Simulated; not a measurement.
**Mo2NOS MXene bilayer (like faces together) in a perpendicular field**

Aim: how the Mo2NOS MXene bilayer (like faces together) screens a field along its normal, and what the field does to its bands. A positive field points along +c.

Main program and level: unnamed code; plane-wave DFT, PBEsol-D3(BJ), built-in PAW.

## Step 1: The structure

The cell holds 10 atoms: 2 S, 4 Mo, 2 N and 2 O. Cell: a = 2.953 Å, b = 2.953 Å, c = 57.602 Å, α = 90.0°, β = 90.0°, γ = 120.0°. Regions: layer 1: Mo2NOS MXene, 5 atoms (1 S, 2 Mo, 1 N and 1 O); layer 2: Mo2NOS MXene, 5 atoms (1 S, 2 Mo, 1 N and 1 O). Vacuum lies along c.

## Step 2: Relaxation

The starting cell is a guess, so the in-plane lattice and the atoms are relaxed first, with the slab cut off from its images along the normal.

File input.yaml:

```yaml
crystal:
  lattice:
    - [2.953236, 0.0, 0.0]
    - [-1.476618, 2.5575773994, 0.0]
    - [0.0, 0.0, 57.6024503305]
  atoms:
    - { symbol: S, position: [0.3333333333, 0.6666666667, 0.3845322529] }
    - { symbol: Mo, position: [0.6666666667, 0.3333333333, 0.4147357843], spin: 1.0 }
    - { symbol: "N", position: [0.0, 0.0, 0.4349652752] }
    - { symbol: Mo, position: [0.3333333333, 0.6666666667, 0.4551947661], spin: 1.0 }
    - { symbol: O, position: [0.6666666667, 0.3333333333, 0.4748274598] }
    - { symbol: S, position: [0.6666666667, 0.3333333333, 0.6154677471] }
    - { symbol: Mo, position: [0.0, 0.0, 0.5852642157], spin: 1.0 }
    - { symbol: "N", position: [0.3333333333, 0.6666666667, 0.5650347248] }
    - { symbol: Mo, position: [0.6666666667, 0.3333333333, 0.5448052339], spin: 1.0 }
    - { symbol: O, position: [0.0, 0.0, 0.5251725402] }
  periodic: [true, true, false]
magnetization:
  spin_polarized: true
kpoints:
  mp_grid: { grid: [12, 12, 1] }
hamiltonian:
  xc: pbesol
  dispersion: d3bj
scf:
  occupations: { method: fermi_dirac, width: 0.05 }
  convergence: { dr2_threshold: 1.0e-09 }
relax:
  f_tol: 0.004
  max_steps: 90
  cell: {}
output:
  write_potential: true
  write_density: true
  volumetric_format: npy
```

Run with:

```bash
$ dft run input.yaml --threads 4 --pin off --max-ram 12288MiB --backend cpu --events-out ev --progress --plain --runs-dir out
```

Numbers of over 12 decimals in the logs are rounded to 6 here.

The log of the run:

```text
Warning: relax.cell: scf.convergence.dr2_threshold = 1e-9 eV is looser than the 1.84160641024e-10 eV advised for a relaxation that steers and ends on the stress (1e-10 eV for each atom of the cell: 10, times the square of relax.cell.stress_2d_tol = 0.05 N/m over 23.3 Å (the atoms' height at the walk's start and 5 Å past either face), 2.146e-2 GPa, over a crystal's default 0.05). What an SCF threshold leaves in a stress goes as its square root, and in the free energy as the threshold itself, and one threshold admits the most on a small cell: [figures from the program's tests cut] Set scf.convergence.dr2_threshold to 1.84160641024e-10 eV or tighter. [rest of the remark cut]
Engine: dft, x86_64-unknown-linux-gnu
Pseudopotentials: kind: paw
Pseudopotential: S, paw, valence charge 6, recommended cutoff 420 eV (normal), S.paw
Pseudopotential: Mo, paw, valence charge 14, recommended cutoff 420 eV (normal), Mo.paw
Pseudopotential: N, paw, valence charge 5, recommended cutoff 420 eV (normal), N.paw
Pseudopotential: O, paw, valence charge 6, recommended cutoff 420 eV (normal), O.paw
Functional definition: PBEsol
  exchange = pbesol_x
  correlation = pbesol_c
Crystal: 10 atoms, lattice volume = 435.079 Å³
Basis set: ecut = 420 eV, 8341 PW (Γ), exchange–correlation on 40×40×800 points (8 copies of the dense FFT grid, shifted against one another)
Bands: 57, of which v1, the nominal top of the filled ones, is band 45 counted from 1 (44 counted from 0)
Symmetry: 6 space group operations
Space group: P3m1 (ITA 156), of the structure as read, at distance tolerance 7.6e-5 Å
Magnetic group: BNS 156.49 (UNI 1279), of the structure as read, at distance tolerance 7.6e-5 Å
k-points: 19 of 144 (time reversal used)
Non-local potential: S, projectors of the file, l = 0: 2, l = 1: 2, l = 2: 2
Non-local potential: Mo, projectors of the file, l = 0: 3, l = 1: 2, l = 2: 2, l = 3: 1
Non-local potential: N, projectors of the file, l = 0: 2, l = 1: 2, l = 2: 1
Non-local potential: O, projectors of the file, l = 0: 2, l = 1: 2, l = 2: 1
PAW form: soft (Blöchl's): semilocal exchange-correlation on the pseudo side does not see the compensation charge
PAW frozen core: S, regenerated for the run's functional, and the local potential with it (the file was generated under x = pbe(κ = 0.804, μ = 0.219515), c = pbe(β = 0.066725))
PAW frozen core: Mo, regenerated for the run's functional, and the local potential with it (the file was generated under x = pbe(κ = 0.804, μ = 0.219515), c = pbe(β = 0.066725))
PAW frozen core: N, regenerated for the run's functional, and the local potential with it (the file was generated under x = pbe(κ = 0.804, μ = 0.219515), c = pbe(β = 0.066725))
PAW frozen core: O, regenerated for the run's functional, and the local potential with it (the file was generated under x = pbe(κ = 0.804, μ = 0.219515), c = pbe(β = 0.066725))
PAW one-centre angular grid: S, 110 points (default); XC on 64 Gauss nodes
PAW one-centre angular grid: Mo, 590 points (default); XC on 64 Gauss nodes
PAW one-centre angular grid: N, 110 points (default); XC on 64 Gauss nodes
PAW one-centre angular grid: O, 110 points (default); XC on 64 Gauss nodes
Initial density: superposition of atomic densities (neutral atoms: chi_scale 0, normalization atom)
Starting moments: Σ|m| = 4 μB on 4 of 10 sites
Initial wavefunctions: pseudopotential atomic-orbital guess
Functional: x = pbesol(κ = 0.804, μ = 0.123457), c = pbesol(β = 0.046)
SCF iter   1: F=—  HF=-23254.302612 eV  |F-HF|=—  |Δ(HF+E_count)|=         —  Δρ=4.81e-2 (↑4.81e-2 ↓4.13e-2)  dr2=4.32e1  dr2_m=2.10e-1  M=2.063 μB ∫|m|=2.301 μB  β_m=0.30  ethr=3.10e-3  ⟨swp⟩=15.8  Hψ=16373  notcnv=0  defer=9
Mixer restart at iter 1: flushing history
preconditioner: auto → LDOS  [metal: Δε(μ)=0.009 eV  Ē_g=10.523 eV  σ=0.050 eV  W_gap=0.04  n_scr=38 (ndim 8)  ℏωp=13.6 eV  f_vac=0.705  D(μ)=5.95/eV (n_scr^D=28)]
spin=Collinear: LDOS preconditioning applied to the charge; magnetization (m = ρ↑ − ρ↓) channel mixes plain (no charge-response kernel on spin).
SCF iter   2: F=—  HF=-23247.326293 eV  |F-HF|=—  |Δ(HF+E_count)|=    6.98e0  Δρ=3.18e-2 (↑3.18e-2 ↓2.73e-2)  dr2=2.03e1  dr2_m=1.19e-1  M=1.858 μB ∫|m|=2.110 μB  β_m=0.55  ethr=3.10e-3  ⟨swp⟩=3.9  Hψ=5877  notcnv=0  defer=100
SCF iter   3: F=—  HF=-23243.006830 eV  |F-HF|=—  |Δ(HF+E_count)|=    4.32e0  Δρ=5.77e-3 (↑5.63e-3 ↓5.77e-3)  dr2=5.49e-1  dr2_m=1.90e-2  M=1.343 μB ∫|m|=1.534 μB  β_m=0.62  ethr=3.10e-3  ⟨swp⟩=4.5  Hψ=5836  notcnv=0  defer=96
SCF iter   4: F=—  HF=-23243.014902 eV  |F-HF|=—  |Δ(HF+E_count)|=   8.07e-3  Δρ=2.24e-3 (↑2.24e-3 ↓1.74e-3)  dr2=2.54e-2  dr2_m=9.85e-3  M=1.145 μB ∫|m|=1.283 μB  β_m=0.66  ethr=6.10e-4  ⟨swp⟩=3.8  Hψ=5302  notcnv=0  defer=76
SCF iter   5: F=—  HF=-23243.083664 eV  |F-HF|=—  |Δ(HF+E_count)|=         —  Δρ=3.30e-3 (↑3.30e-3 ↓3.25e-3)  dr2=2.95e-3  dr2_m=4.22e-2  M=0.524 μB ∫|m|=0.601 μB  β_m=0.66  ethr=2.82e-5  ⟨swp⟩=4.0  Hψ=6145  notcnv=0  defer=76
SCF iter   6: F=—  HF=-23243.080986 eV  |F-HF|=—  |Δ(HF+E_count)|=   2.68e-3  Δρ=1.96e-3 (↑1.82e-3 ↓1.96e-3)  dr2=9.00e-4  dr2_m=1.42e-2  M=0.346 μB ∫|m|=0.394 μB  β_m=0.83  ethr=3.28e-6  ⟨swp⟩=3.4  Hψ=5134  notcnv=0  defer=76
SCF iter   7: F=—  HF=-23243.081231 eV  |F-HF|=—  |Δ(HF+E_count)|=   2.45e-4  Δρ=4.92e-4 (↑4.92e-4 ↓4.16e-4)  dr2=2.12e-3  dr2_m=7.01e-4  M=0.093 μB ∫|m|=0.103 μB  β_m=0.75  ethr=1.00e-6  ⟨swp⟩=4.3  Hψ=5962  notcnv=0  defer=76
SCF iter   8: F=—  HF=-23243.080928 eV  |F-HF|=—  |Δ(HF+E_count)|=   3.03e-4  Δρ=1.70e-4 (↑1.70e-4 ↓1.44e-4)  dr2=6.51e-5  dr2_m=9.08e-5  M=0.037 μB ∫|m|=0.041 μB  β_m=0.87  ethr=1.00e-6  ⟨swp⟩=3.8  Hψ=5456  notcnv=0  defer=76
SCF iter   9: F=—  HF=-23243.080993 eV  |F-HF|=—  |Δ(HF+E_count)|=   6.45e-5  Δρ=2.76e-5 (↑2.74e-5 ↓2.76e-5)  dr2=8.01e-6  dr2_m=1.84e-6  M=0.002 μB ∫|m|=0.003 μB  β_m=0.85  ethr=7.24e-8  ⟨swp⟩=3.7  Hψ=5431  notcnv=0  defer=76
SCF iter  10: F=—  HF=-23243.080993 eV  |F-HF|=—  |Δ(HF+E_count)|=   7.85e-7  Δρ=1.32e-5 (↑1.32e-5 ↓9.22e-6)  dr2=1.50e-6  dr2_m=3.77e-7  M=-0.001 μB ∫|m|=0.002 μB  β_m=0.84  ethr=8.90e-9  ⟨swp⟩=3.2  Hψ=4930  notcnv=0  defer=76
SCF iter  11: F=—  HF=-23243.080994 eV  |F-HF|=—  |Δ(HF+E_count)|=   1.85e-7  Δρ=3.48e-6 (↑3.48e-6 ↓3.27e-6)  dr2=2.14e-7  dr2_m=3.38e-8  M=0.000 μB ∫|m|=0.000 μB  β_m=0.82  ethr=1.66e-9  ⟨swp⟩=3.3  Hψ=4979  notcnv=0  defer=76
SCF iter  12: F=—  HF=-23243.080994 eV  |F-HF|=—  |Δ(HF+E_count)|=   6.13e-8  Δρ=1.58e-6 (↑1.10e-6 ↓1.58e-6)  dr2=3.12e-8  dr2_m=3.75e-9  M=0.000 μB ∫|m|=0.000 μB  β_m=0.75  ethr=2.38e-10  ⟨swp⟩=3.7  Hψ=5065  notcnv=0  defer=76
[...]
relax step  10: F+E_penalty+E_count = -23244.13536601 eV  Δ(F+E_penalty+E_count) = -1.810e-4 eV  max|allowed force component| = 1.957e-3 eV/Å  Δτ_max = 0.0016 Å  P = +0.025 N/m  Ω = 422.939 Å³  energy of the carried Pulay correction = +1.594e-4 eV  fix = [c, alpha, beta]  reactions: c +0.000 N/m  (7 SCF iters, accepted)
iter 1 solved again at ethr=1.46e-7 eV; its pass at ethr=3.10e-3 eV (dr2=1.31e-4 eV) is discarded
SCF iter   1: F=—  HF=-23244.135255 eV  |F-HF|=—  |Δ(HF+E_count)|=         —  Δρ=1.38e-6 (↑1.36e-6 ↓1.38e-6)  dr2=7.99e-9  dr2_m=2.88e-11  M=0.000 μB ∫|m|=0.000 μB  β_m=0.65  ethr=1.46e-7  ⟨swp⟩=7.8  Hψ=28498  notcnv=0
eigensolver tolerance schedule: the retry pair's looser diagonalisation over-reported the residual by 16443.38 of it (diagonalisation noise at 3.44 of the residual, at the tolerance the schedule requests for it); recorded, not acted on — ethr = c·dr2/N_el stays at c = 1.0e-1
preconditioner: auto → LDOS  [metal: Δε(μ)=0.022 eV  Ē_g=8.964 eV  σ=0.050 eV  W_gap=0.11  n_scr=34 (ndim 8)  ℏωp=13.8 eV  f_vac=0.706  D(μ)=6.45/eV (n_scr^D=30)]
spin=Collinear: LDOS preconditioning applied to the charge; magnetization (m = ρ↑ − ρ↓) channel mixes plain (no charge-response kernel on spin).
SCF iter   2: F=—  HF=-23244.135152 eV  |F-HF|=—  |Δ(HF+E_count)|=   1.02e-4  Δρ=5.88e-7 (↑5.88e-7 ↓5.76e-7)  dr2=4.82e-9  dr2_m=1.08e-11  M=0.000 μB ∫|m|=0.000 μB  β_m=0.45  ethr=8.88e-12  ⟨swp⟩=7.1  Hψ=10535  notcnv=0
SCF iter   3: F=—  HF=-23244.135152 eV  |F-HF|=—  |Δ(HF+E_count)|=  7.49e-10  Δρ=3.86e-7 (↑3.86e-7 ↓3.81e-7)  dr2=7.20e-10  dr2_m=6.15e-12  M=0.000 μB ∫|m|=0.000 μB  β_m=0.72  ethr=5.36e-12  ⟨swp⟩=2.7  Hψ=3518  notcnv=0
SCF iter   4: F=-23244.135152 eV  HF=-23244.135152 eV  |F-HF|=3.42e-10  |Δ(HF+E_count)|=   2.55e-9  Δρ=8.68e-8 (↑8.53e-8 ↓8.68e-8)  dr2=1.92e-10  dr2_m=5.85e-13  M=0.000 μB ∫|m|=0.000 μB  ethr=1.00e-12  ⟨swp⟩=16.4  Hψ=20735  notcnv=0
the starting moments were not kept: the SCF closed with an absolute magnetisation of 3.5e-6 μB, where they sum to 4 μB in size (4 sites). That is at most 0.1 of that sum. Measured as dr2_m measures the in/out step, that magnetisation stands 8.7e-13 eV from none, at or under the dr2_threshold of 1.0e-9 eV: it is no larger than a step whose dr2_m would equal this threshold.
SCF 11 converged in 4 iterations: F = -23244.135152 eV  dr2 = 1.92e-10
relax step  11: F+E_penalty+E_count = -23244.13515221 eV  Δ(F+E_penalty+E_count) = +2.138e-4 eV  max|allowed force component| = 1.941e-3 eV/Å  Δτ_max = 0.0000 Å  P = +0.022 N/m  Ω = 422.939 Å³  fix = [c, alpha, beta]  reactions: c +0.000 N/m  stress off target by 2.17e-2 N/m on what of the cell is left free  SCF on the basis re-selected at this cell (its energy is not comparable with the rows above)  (4 SCF iters)
basis re-selected at this cell: Δ(F+E_penalty+E_count) = +2.138e-4 eV, ΔP = -0.003 N/m vs the last step (what re-selecting the basis moved, of the pressure what is left beyond the Pulay correction that the steps carried, after the strain that the cell walked since its last selection, with what the two solves' SCF thresholds leave and, on support functions, any second-order correction that the steps lacked; it is no m [...]
WARN: The output density's exchange-correlation potential varies sharply where the density is thin. Do not read a vacuum level from v_tot or v_xc, or from such a field of the output density. On a cell that repeats whose density bears no net charge and no dipole along the vacuum's axis use v_es (v_loc + v_h of the components); under efield.dipole_correction with no amplitude use v_es + v_field, which holds any externa [...]
SCF converged after 4 iterations
Magnetization: 0.0000 μB (45.0000 up, 45.0000 down)
Absolute magnetization: 0.0000 μB (∫|ρ↑−ρ↓|, with the PAW one-centre terms)
Spin contamination: 0.0000 ħ² per cell (⟨S²⟩ above its minimum at these occupations)
Per-site moments (μB) at R_I (Å): [(-8.095788901846937e-8, 0.972235), (5.086924497858211e-7, 0.912122), (3.0220033686725744e-8, 0.879359), (4.773397710221016e-7, 0.839491), (-2.515084002278179e-8, 0.839491), (-8.326376143650529e-8, 0.972211), (5.138257956641009e-7, 0.912110), (2.987016433727629e-8, 0.879316), (4.839960525356947e-7, 0.839210), (-2.0886349988419106e-8, 0.839210)]
Free energy (F): -23244.135152 eV
Harris-Foulkes:  -23244.135152 eV  (|F-HF|=3.42e-10)
Internal energy: -23244.083361 eV  (E = F + TS)
E sigma→0 (E₀):  -23244.109256 eV
Entropy (-TS):   -0.051792 eV (-5.179 meV/atom)
Fermi energy:    -5.076854 eV
--- Per-component energies (eV) ---
  E_band       = -2215.251324
  E_kinetic    = 2600.678090
  E_local      = -962717.827239  (includes V_loc(G=0)·N_el)
  E_nonlocal   = 823.054886
  E_hartree    = 479604.873285
  E_xc         = -1190.515073
  E_vxc        = -1432.914812  (∫ρ·V_xc dr)
  E_paw        = -14291.717846  (= ΣΔE_a)
  E_vpaw       = -697.988750  (= ΣTr[D̂ρ^β])
  E_aug_tail   = 0.005243  (compensation charges beyond the density's cutoff)
  E_ewald      = 471929.339361
  E_disp       = -3.061938  (pairwise vdW)
  E_core_change = 1.087869  (= ΣΔE_core)
  E_smearing   = -0.051792  (= −TS)
  E_closure    = 0.000000  (closes the sum)
  Σ components = -23244.135152   (vs F -23244.135152, Δ=0.00e0)
--- Forces (eV/Å), atoms counted from 1 ---
  atom   1  S     -0.00000000     0.00000000     0.00015957
  atom   2  Mo    -0.00000000    -0.00000000    -0.00043920
  atom   3  N      0.00000000     0.00000000    -0.00089301
  atom   4  Mo     0.00000000     0.00000000    -0.00022235
  atom   5  O     -0.00000000     0.00000000     0.00176277
  atom   6  S     -0.00000000     0.00000000    -0.00025151
  atom   7  Mo    -0.00000000    -0.00000000     0.00064037
  atom   8  N      0.00000000     0.00000000     0.00093884
  atom   9  Mo    -0.00000000     0.00000000     0.00024576
  atom  10  O      0.00000000     0.00000000    -0.00194124
  max |Σ_I F_I| component: 1.66e-8 eV/Å
--- 2D stress c σ (N/m, compression-positive) ---
        0.021735       0.000000       0.000000
        0.000000       0.021735       0.000000
        0.000000       0.000000       0.000000
  P = ½ c Tr σ = 0.0217 N/m
--- Band table (eV; the first three rows and the last of 38) ---
  k-point 0 ↑: bands = [... 41 lower, -6.5990, -5.8919, -5.8919, -5.8886, -5.8886, -5.1815, -5.1815, -5.1736, ... 8 higher]
  k-point 1 ↑: bands = [... 41 lower, -6.6992, -5.6903, -5.6666, -5.5273, -5.5052, -5.2506, -5.2132, -5.1164, ... 8 higher]
  k-point 2 ↑: bands = [... 41 lower, -6.9502, -5.8007, -5.6650, -5.4342, -5.4121, -5.2009, -5.1610, -4.5093, ... 8 higher]
  k-point 18 ↓: bands = [... 41 lower, -5.5142, -4.8671, -4.8669, -4.5071, -4.4957, -4.2921, -4.2789, -4.1804, ... 8 higher]
  the weakly bound empty levels are not read free of the cell's end (no_gap_told)
--- Relaxed structure (9 steps of the walk, 9 accepted, 2 SCFs on fresh bases) ---
  F+E_penalty+E_count = -23244.13515221 eV   max|allowed force component| = 1.941e-3 eV/Å   (the final SCF, on the basis selected at the relaxed cell)
  cell:  # Å, volume = 422.9395 Å³
    - [2.911745, 0.0, 0]
    - [-1.455872, 2.521645, 0]
    - [0, 0, 57.6024503305]
  atoms:
    - { symbol: S, position: [0.333333, 0.666667, 0.383728] }
    - { symbol: Mo, position: [0.666667, 0.333333, 0.412407] }
    - { symbol: N, position: [-1.2613345405988511e-17, -2.220446049258392e-17, 0.437344] }
    - { symbol: Mo, position: [0.333333, 0.666667, 0.460101] }
    - { symbol: O, position: [0.666667, 0.333333, 0.480014] }
    - { symbol: S, position: [0.666667, 0.333333, 0.616265] }
    - { symbol: Mo, position: [-1.2731797654654493e-17, -2.2204460492583895e-17, 0.587588] }
    - { symbol: N, position: [0.333333, 0.666667, 0.562652] }
    - { symbol: Mo, position: [0.666667, 0.333333, 0.539897] }
    - { symbol: O, position: [-2.895274610810133e-17, -2.220446049258393e-17, 0.520005] }
```

Run time: 4.2 min. Hardware: 4 threads of Intel Xeon Platinum 8488C (Sapphire Rapids), shared host; peak memory 1.4 GiB.

The steps of the relaxation:

| step | energy less that of the first step (eV) | largest force component (eV/Å) | volume (Å³) |
| --- | --- | --- | --- |
| 1 | 0.0000 | 3.1706 | 435.08 |
| 2 | -0.6734 | 1.2558 | 451.20 |
| 3 | -0.9352 | 0.4896 | 440.69 |
| 4 | -1.0246 | 0.5240 | 421.87 |
| 5 | -1.0548 | 0.1333 | 425.42 |
| 6 | -1.0592 | 0.0717 | 424.13 |
| 7 | -1.0606 | 0.0200 | 423.01 |
| 8 | -1.0606 | 0.0031 | 423.19 |
| 9* | -1.0542 | 0.0025 | 423.19 |
| 10 | -1.0544 | 0.0020 | 422.94 |
| 11* | -1.0542 | 0.0019 | 422.94 |

Relaxation steps marked * repeat the geometry before them on a plane-wave basis chosen anew for their cell, so energy and pressure can jump there.

Forces are held to the 6 operations that the run works with; a distortion that breaks them can't arise in this run.

| cell as run | before | after | change |
| --- | --- | --- | --- |
| a (Å) | 2.953 | 2.912 | -1.4 % |
| b (Å) | 2.953 | 2.912 | -1.4 % |

The atoms that moved most (Å, along periodic axes as changes of fractional coordinates times the final cell, across vacuum about the mean position):

| atom | dx | dy | dz | length |
| --- | --- | --- | --- | --- |
| O5 | 0.000 | 0.000 | 0.299 | 0.299 |
| O10 | 0.000 | 0.000 | -0.298 | 0.298 |
| Mo9 | 0.000 | 0.000 | -0.283 | 0.283 |
| Mo4 | 0.000 | 0.000 | 0.283 | 0.283 |
| N8 | 0.000 | 0.000 | -0.137 | 0.137 |
| N3 | 0.000 | 0.000 | 0.137 | 0.137 |
| Mo2 | 0.000 | 0.000 | -0.134 | 0.134 |
| Mo7 | 0.000 | 0.000 | 0.134 | 0.134 |

Numbers from this step:

- energy at zero smearing: -23244.1093 eV

The lattice constant a goes from 2.953 to 2.912 Å.

[end of part 1 of 3]

[Logs are printed without paths, hosts, clocks, repeated set-up lines and the standing remarks that a program may print on its own settings, such as how far it seeks lower states.]

[Hosts, paths, dates, database ids (printed as entryN), source tags and the programs' standing remarks are cut or masked in the printed files.]

[Maps of the electrostatic potential energy from the program leave out the sawtooth potential of an applied field or a dipole correction, so their vacuum need not be flat; planar profiles and work functions include it.]
